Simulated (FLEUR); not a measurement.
**TmAl2Ge2: moments or none**

Aim: find out whether TmAl2Ge2 carries moments when they start parallel, and what they gain.

Main program and level: FLEUR MaX-R8.1; LDA (VWN) with U = 8.2 eV, J = 0.7 eV on Tm f; all-electron FLAPW, Dirac cores, scalar-relativistic bands.

### 1. Set-up

It takes space group P-3m1 (No. 164, trigonal). Conventional cell: a = 4.220 Å, b = 4.220 Å, c = 6.523 Å, α = 90.00°, β = 90.00°, γ = 120.00°. Nearest to Tm lie 6 Ge at 2.95 Å. Al has 4 Ge at 2.52 to 2.55 Å nearest. Ge has 4 Al at 2.52 to 2.55 Å and 3 Tm at 2.95 Å nearest. Farther neighbours are not listed.

As a file:

```xyz
5
Lattice="4.2202 0.0000 0.0000 -2.1101 3.6548 0.0000 0.0000 0.0000 6.5233" Properties=species:S:1:pos:R:3 pbc="T T T"
Tm    0.0000    0.0000    0.0000
Al    0.0000    2.4365    4.2171
Al    2.1101    1.2183    2.3062
Ge    0.0000    2.4365    1.6664
Ge    2.1101    1.2183    4.8569
```

The settings of this session are cheaper than careful work needs (see the inputs), so it shows what such settings give, not the properties of the crystal.

The cell comes from a database of computed structures and need not be the stable phase.

### 2. Run 1 (ferro +)

The parallel start comes first: it shows whether parallel moments hold. The U counters the self-interaction that shrinks the moments of a localised shell.

The file n_mmp_mat seeds the f occupations with whole cubic orbitals by Hund's first rule, so that the U acts from the first pass. inpgen writes inp.xml from crystal.txt; cutoffs, mixing, functional, smearing and local orbitals are then set in the file. The k list default-1 (kpts.xml, not shown) is a Γ-centred 4×4×2 mesh; where the ranks do not divide the number of points, some are split in two of half the weight.

Contents of inp.xml:

```
<?xml version="1.0" encoding="UTF-8" standalone="no"?>
<fleurInput fleurInputVersion="0.39">
   <comment>
      TmAl2Ge2
   </comment>
   <calculationSetup>
      <cutoffs Kmax="4.1" Gmax="12.3" GmaxXC="12.3" numbands="0"/>
      <scfLoop itmax="130" minDistance="0.0001" maxIterBroyd="15" imix="Anderson" alpha="0.02" precondParam="0.0" spinf="2.0" sdNocoIR="T"/>
      <coreElectrons ctail="T" frcor="F" kcrel="0" coretail_lmax="0"/>
      <xcFunctional name="vwn" relativisticCorrections="F"/>
      <magnetism jspins="2"/>
      <soc l_soc="F" theta="0.0" phi="0.0" spav="F"/>
      <expertModes spex="0" secvar="F"/>
      <geometryOptimization l_f="F" forcealpha="1.0" forcemix="BFGS" epsdisp="0.00001" epsforce="0.00001"/>
      <ldaU l_linMix="F" mixParam="0.05" spinf="1.0"/>
   </calculationSetup>
   <cell>
      <bzIntegration valenceElectrons="57.0" mode="hist" fermiSmearingEnergy="0.00073499">
         <kPointListSelection listName="default-1"/>
         <xi:include xmlns:xi="http://www.w3.org/2001/XInclude" href="kpts.xml"> </xi:include>
      </bzIntegration>
      <xi:include xmlns:xi="http://www.w3.org/2001/XInclude" href="sym.xml"> </xi:include>
      <bulkLattice scale="1.0">
         <bravaisMatrix>
            <row-1>    7.9749575648601025    -0.0000000000377945     0.0000000000000000</row-1>
            <row-2>   -3.9874787823922571     6.9065158452941988     0.0000000000000000</row-2>
            <row-3>    0.0000000000000000     0.0000000000000000    12.3272320982597705</row-3>
         </bravaisMatrix>
      </bulkLattice>
   </cell>
   <atomSpecies>
      <species name="Thulium (T2.002" element="Tm" atomicNumber="69">
         <mtSphere radius="2.64" gridPoints="873" logIncrement="0.015"/>
         <atomicCutoffs lmax="10" lnonsphr="8"/>
         <electronConfig flipSpins="F">
            <coreConfig>(1s1/2) (2s1/2) (2p1/2) (2p3/2) (3s1/2) (3p1/2) (3p3/2) (4s1/2) (3d3/2) (3d5/2) (4p1/2) (4p3/2) (4d3/2) (4d5/2)</coreConfig>
            <valenceConfig>(5s1/2) (5p1/2) (5p3/2) (6s1/2) (4f5/2) (4f7/2)</valenceConfig>
            <stateOccupation state="(4f5/2)" spinUp="3.0" spinDown="2.5714285714286"/>
            <stateOccupation state="(4f7/2)" spinUp="4.0" spinDown="3.4285714285714"/>
         </electronConfig>
         <energyParameters s="6" p="6" d="5" f="4"/>
         <ldaU l="3" U="8.2" J="0.7" l_amf="F"/>
         <lo type="SCLO" l="0" n="5" eDeriv="0"/>
         <lo type="SCLO" l="1" n="5" eDeriv="0"/>
      </species>
      <species name="Aluminum (Al)" element="Al" atomicNumber="13">
         <mtSphere radius="1.83" gridPoints="605" logIncrement="0.019"/>
         <atomicCutoffs lmax="8" lnonsphr="6"/>
         <electronConfig flipSpins="F">
            <coreConfig>(1s1/2) (2s1/2) (2p1/2) (2p3/2)</coreConfig>
            <valenceConfig>(3s1/2) (3p1/2) (3p3/2)</valenceConfig>
            <stateOccupation state="(3p1/2)" spinUp="0.166667" spinDown="0.166667"/>
            <stateOccupation state="(3p3/2)" spinUp="0.333333" spinDown="0.333333"/>
         </electronConfig>
         <energyParameters s="3" p="3" d="3" f="4"/>
      </species>
      <species name="Germanium (Ge)" element="Ge" atomicNumber="32">
         <mtSphere radius="2.8" gridPoints="925" logIncrement="0.014"/>
         <atomicCutoffs lmax="10" lnonsphr="8"/>
         <electronConfig flipSpins="F">
            <coreConfig>(1s1/2) (2s1/2) (2p1/2) (2p3/2) (3s1/2) (3p1/2) (3p3/2)</coreConfig>
            <valenceConfig>(4s1/2) (3d3/2) (3d5/2) (4p1/2) (4p3/2)</valenceConfig>
            <stateOccupation state="(4p1/2)" spinUp="0.333333" spinDown="0.333333"/>
            <stateOccupation state="(4p3/2)" spinUp="0.666667" spinDown="0.666667"/>
         </electronConfig>
         <energyParameters s="4" p="4" d="3" f="4"/>
      </species>
   </atomSpecies>
   <atomGroups>
      <atomGroup species="Thulium (T2.002">
         <relPos label="                   1">.0000000000 .0000000000 .0000000000</relPos>
         <force calculate="T" relaxXYZ="TTT"/>
      </atomGroup>
      <atomGroup species="Aluminum (Al)">
         <relPos label="                   2">1.000/3.000 -1.000/3.000 -.3535305300</relPos>
         <relPos label="                   3">-1.000/3.000 1.000/3.000 .3535305300</relPos>
         <force calculate="T" relaxXYZ="TTT"/>
      </atomGroup>
      <atomGroup species="Germanium (Ge)">
         <relPos label="                   4">1.000/3.000 -1.000/3.000 .2554482300</relPos>
         <relPos label="                   5">-1.000/3.000 1.000/3.000 -.2554482300</relPos>
         <force calculate="T" relaxXYZ="TTT"/>
      </atomGroup>
   </atomGroups>
   <output dos="F" band="F" slice="F">
      <bandDOS minEnergy="-.5*Htr" maxEnergy="0.5*Htr" sigma="0.015" storeEVData="T"/>
      <plotting iplot="0" polar="F">
         <plot TwoD="T" vec1="  1.0  0.0  0.0" vec2="  0.0  1.0  0.0" vec3="  0.0  0.0  1.0" zero="  0.0  0.0  0.0" file="plot"/>
      </plotting>
      <moessbauerParams electricFieldGradient="F" isomerShift="F" coreHyperfine="F" valenceHyperfine="F"/>
   </output>
</fleurInput>
```

Contents of crystal.txt:

```
TmAl2Ge2
&input film=F cartesian=F /
4.22016580130  -0.00000000002  0.00000000000
-2.11008290063  3.65477079212  0.00000000000
0.00000000000  0.00000000000  6.52329030000
1.8897261246
1.0 1.0 1.0

5
69 0.00000000000  0.00000000000  0.00000000000 : 2.002
13 0.33333333333  0.66666666667  0.64646947000
13 0.66666666667  0.33333333333  0.35353053000
32 0.33333333333  0.66666666667  0.25544823000
32 0.66666666667  0.33333333333  0.74455177000

&kpt div1=4 div2=4 div3=2 gamma=T /
```

Command:

```sh
> OMP_NUM_THREADS=1 inpgen -f crystal.txt > inpgen.log  # inp.xml is then edited as shown
> OMP_NUM_THREADS=1 mpirun -n 4 fleur_MPI > fleur.log
```

What it wrote:

```text
Welcome to FLEUR        (www.flapw.de)
      MaX-Release 8.1          (www.max-centre.eu)

 ========== k-point set info ==========
 Selected k-point list: default-1
 k-point list type: mesh
 4 x 4 x 2
 Number of k points: 8

 ------------Calculation Setup---------------------------
 Number of MPI-tasks      :            4
 Number of PE/node        :            4
 Number of OMP-threads    :            1
 k-points in parallel     :            4
 pe's per k-point         :            1
 No of k-point loops      :            2
 Eigenvalue solver        :       lapack
 Number of basis functions:          832
 Approximate size of matrices (H+S) per k-point:         0.010 GB
 --------------------------------------------------------
 Iteration:     1   Distance:      28.18658928 me/bohr^3
 Iteration:     2   Distance:      25.84962453 me/bohr^3
 Iteration:     3   Distance:      42.24158469 me/bohr^3
 Iteration:     4   Distance:      23.38081060 me/bohr^3
 Iteration:     5   Distance:      47.04224253 me/bohr^3
 Iteration:     6   Distance:      47.22429918 me/bohr^3
 Iteration:     7   Distance:      36.46609305 me/bohr^3
 Iteration:     8   Distance:      36.72821780 me/bohr^3
 Iteration:     9   Distance:      32.53033161 me/bohr^3
 Iteration:    10   Distance:      17.37264763 me/bohr^3
[... 70 iterations left out ...]
 Iteration:    81   Distance:       0.00061432 me/bohr^3
 Iteration:    82   Distance:       0.00127515 me/bohr^3
 Iteration:    83   Distance:       0.00413639 me/bohr^3
 Iteration:    84   Distance:       0.00062721 me/bohr^3
 Iteration:    85   Distance:       0.00076917 me/bohr^3
 Iteration:    86   Distance:       0.00087429 me/bohr^3
 Iteration:    87   Distance:       0.00052357 me/bohr^3
 Iteration:    88   Distance:       0.00075362 me/bohr^3
 Iteration:    89   Distance:       0.00034284 me/bohr^3
 Iteration:    90   Distance:       0.00003310 me/bohr^3

 ********************************************************************
 Run finished successfully
 Stop message:
   all done
 ********************************************************************

--- out.xml (last complete iteration) ---
<iteration numberForCurrentRun="   90" overallNumber="   90">
         [... left out ...]
         <bandgap value="0.0102811246" units="eV"/>
         <sumValenceSingleParticleEnergies value="-15.5238160843" units="Htr"/>
         <FermiEnergy value="0.3075965568" units="Htr"/>
         <valenceDensity>
            <mtCharges spin="1">
               <mtCharge atomType="1" total="11.3645780" s="1.0771131" p="2.9815328" d="0.3352964" f="6.9692156"/>
               <mtCharge atomType="2" total="0.3331479" s="0.1708400" p="0.1416774" d="0.0196638" f="0.0008738"/>
               <mtCharge atomType="3" total="6.9764994" s="0.7434905" p="1.1913513" d="5.0280484" f="0.0103059"/>
            </mtCharges>
            <mtCharges spin="2">
               <mtCharge atomType="1" total="9.6421216" s="1.0738260" p="2.9765395" d="0.3071256" f="5.2832097"/>
               <mtCharge atomType="2" total="0.3295407" s="0.1688830" p="0.1405565" d="0.0191438" f="0.0008646"/>
               <mtCharge atomType="3" total="6.9711447" s="0.7434577" p="1.1881565" d="5.0261553" f="0.0101086"/>
            </mtCharges>
            <spinDependentCharge spin="1" total="29.3980576" interstitial="3.4141849" mtSpheres="25.9838728"/>
            <spinDependentCharge spin="2" total="27.6019424" interstitial="3.3584500" mtSpheres="24.2434924"/>
            <totalCharge value="57.0000000000"/>
         </valenceDensity>
         [... left out ...]
         <allElectronCharges>
            <spinDependentCharge spin="1" total="80.3980576" interstitial="3.4396226" mtSpheres="76.9584350"/>
            <spinDependentCharge spin="2" total="78.6019424" interstitial="3.3838735" mtSpheres="75.2180689"/>
            <totalCharge value="158.9999999448"/>
         </allElectronCharges>
         <magneticMomentsInMTSpheres units="muBohr">
            <globalMagMoment atomType="1" vec="0.00000   0.00000   1.72246"/>
            <localMagMoment atomType="1" vec="0.00000   0.00000   1.72246"/>
            <globalMagMoment atomType="2" vec="0.00000   0.00000   0.00360"/>
            <localMagMoment atomType="2" vec="0.00000   0.00000   0.00360"/>
            <globalMagMoment atomType="3" vec="0.00000   0.00000   0.00536"/>
            <localMagMoment atomType="3" vec="0.00000   0.00000   0.00536"/>
         </magneticMomentsInMTSpheres>
         <moessbauerParams unitsHFF="kG" unitsIS="e/bohr^3" unitsEFG="Htr/bohr^2">
         </moessbauerParams>
         <totalEnergy value="   -18249.9546716040" units="Htr">
            <sumOfEigenvalues value="   -10975.7392718920">
               <coreElectrons value="-10960.2154558076"/>
               <valenceElectrons value="-15.5238160843"/>
            </sumOfEigenvalues>
            <densityCoulombPotentialIntegral value="-30146.6027833335"/>
            <densityEffectivePotentialIntegral value="-30766.3934569520"/>
            <chargeDenXCDenIntegral value="-467.4963798460"/>
            <FockExchangeEnergyValence value="0.0000000000"/>
            <FockExchangeEnergyCore value="0.0000000000"/>
            <atomTypeDependentContributions atomType="1">
               <electronNucleiInteractionDifferentMTs value="16805.2165167170"/>
               <MadelungTerm value="-33.7165304398"/>
            </atomTypeDependentContributions>
            <atomTypeDependentContributions atomType="2">
               <electronNucleiInteractionDifferentMTs value="568.6194578100"/>
               <MadelungTerm value="-16.5804769216"/>
            </atomTypeDependentContributions>
            <atomTypeDependentContributions atomType="3">
               <electronNucleiInteractionDifferentMTs value="5067.4133137790"/>
               <MadelungTerm value="-9.9133701346"/>
            </atomTypeDependentContributions>
            <dftUCorrection value="-1.6485806509"/>
            <tkbTimesEntropy value="0.0005042991"/>
            <freeEnergy value="-18249.9551759031"/>
            <extrapolationTo0K value="-18249.9549237536"/>
         </totalEnergy>
         <ldaUDensityMatrix>
            <densityMatrixFor spin="1" atomType="1" uIndex="1" l="3" U="8.20000000" J="0.70000000">
               (+0.99332,+0.00000) (+0.00000,+0.00000) (+0.00000,+0.00000) (+0.00000,+0.00050) (+0.00000,+0.00000) (+0.00000,+0.00000) (-0.00033,+0.00000)
               (+0.00000,+0.00000) (+0.99624,+0.00000) (+0.00000,+0.00000) (+0.00000,+0.00000) (+0.00000,+0.00033) (+0.00000,+0.00000) (+0.00000,+0.00000)
               (+0.00000,+0.00000) (+0.00000,+0.00000) (+0.99684,+0.00000) (+0.00000,+0.00000) (+0.00000,+0.00000) (+0.00000,-0.00033) (+0.00000,+0.00000)
               (+0.00000,-0.00050) (+0.00000,+0.00000) (+0.00000,+0.00000) (+0.99641,+0.00000) (+0.00000,+0.00000) (+0.00000,+0.00000) (+0.00000,-0.00050)
               (+0.00000,+0.00000) (+0.00000,-0.00033) (+0.00000,+0.00000) (+0.00000,+0.00000) (+0.99684,+0.00000) (+0.00000,+0.00000) (+0.00000,+0.00000)
               (+0.00000,+0.00000) (+0.00000,+0.00000) (+0.00000,+0.00033) (+0.00000,+0.00000) (+0.00000,+0.00000) (+0.99624,+0.00000) (+0.00000,+0.00000)
               (-0.00033,+0.00000) (+0.00000,+0.00000) (+0.00000,+0.00000) (+0.00000,+0.00050) (+0.00000,+0.00000) (+0.00000,+0.00000) (+0.99332,+0.00000)
            </densityMatrixFor>
            <densityMatrixFor spin="2" atomType="1" uIndex="1" l="3" U="8.20000000" J="0.70000000">
               (+0.99211,+0.00000) (+0.00000,+0.00000) (+0.00000,+0.00000) (+0.00000,+0.00051) (+0.00000,+0.00000) (+0.00000,+0.00000) (-0.00051,+0.00000)
               (+0.00000,+0.00000) (+0.99522,+0.00000) (+0.00000,+0.00000) (+0.00000,+0.00000) (+0.00000,+0.00447) (+0.00000,+0.00000) (+0.00000,+0.00000)
               (+0.00000,+0.00000) (+0.00000,+0.00000) (+0.15630,+0.00000) (+0.00000,+0.00000) (+0.00000,+0.00000) (+0.00000,-0.00447) (+0.00000,+0.00000)
               (+0.00000,-0.00051) (+0.00000,+0.00000) (+0.00000,+0.00000) (+0.99595,+0.00000) (+0.00000,+0.00000) (+0.00000,+0.00000) (+0.00000,-0.00051)
               (+0.00000,+0.00000) (+0.00000,-0.00447) (+0.00000,+0.00000) (+0.00000,+0.00000) (+0.15630,+0.00000) (+0.00000,+0.00000) (+0.00000,+0.00000)
               (+0.00000,+0.00000) (+0.00000,+0.00000) (+0.00000,+0.00447) (+0.00000,+0.00000) (+0.00000,+0.00000) (+0.99522,+0.00000) (+0.00000,+0.00000)
               (-0.00051,+0.00000) (+0.00000,+0.00000) (+0.00000,+0.00000) (+0.00000,+0.00051) (+0.00000,+0.00000) (+0.00000,+0.00000) (+0.99211,+0.00000)
            </densityMatrixFor>
         </ldaUDensityMatrix>
         <ldaUDensityMatrixConvergence>
            <distance spin="1" distance="0.000000"/>
            <distance spin="2" distance="0.000003"/>
         </ldaUDensityMatrixConvergence>
         <densityConvergence units="me/bohr^3">
            <chargeDensity spin="1" distance="0.0000009546"/>
            <chargeDensity spin="2" distance="0.0000329681"/>
            <overallChargeDensity distance="0.0000328628"/>
            <spinDensity distance="0.0000331006"/>
         </densityConvergence>
      </iteration>
```

Wall time 2.6 min (4 MPI ranks of Arm Neoverse V1, shared host); peak memory 0.4 GiB; 11 min of CPU time.

Spin moment in the muffin-tin sphere by atom:

| atom | spin moment in the muffin-tin sphere (μB) |
| --- | --- |
| Tm1 | 1.72 |
| Al2 | 0.00 |
| Al3 | 0.00 |
| Ge4 | 0.01 |
| Ge5 | 0.01 |

This step gave:

```
free energy                                                       : -496606.5793 eV
program's band gap on this mesh (in a metal only a level spacing) : 0.01028 eV
magnetization                                                     : 1.796 μB
final state                                                       : ferromagnetic
```

After 90 cycles the largest moment stands at 1.72 μB.

(Part 1 of 3 ends here.)

[Logs and program files are shortened in this print: banners, set-up blocks, solver, clock and traceback lines can be left out without a mark of their own.]

[Logs are printed without paths, hosts, clocks, repeated set-up lines and the standing remarks that a program may print on its own settings, such as how far it seeks lower states.]

[Hosts, paths, dates, database ids (printed as entryN), source tags and the programs' standing remarks are cut or masked in the printed files.]

[Where a cell is said to come from a database of computed structures, the database is the Materials Project.]
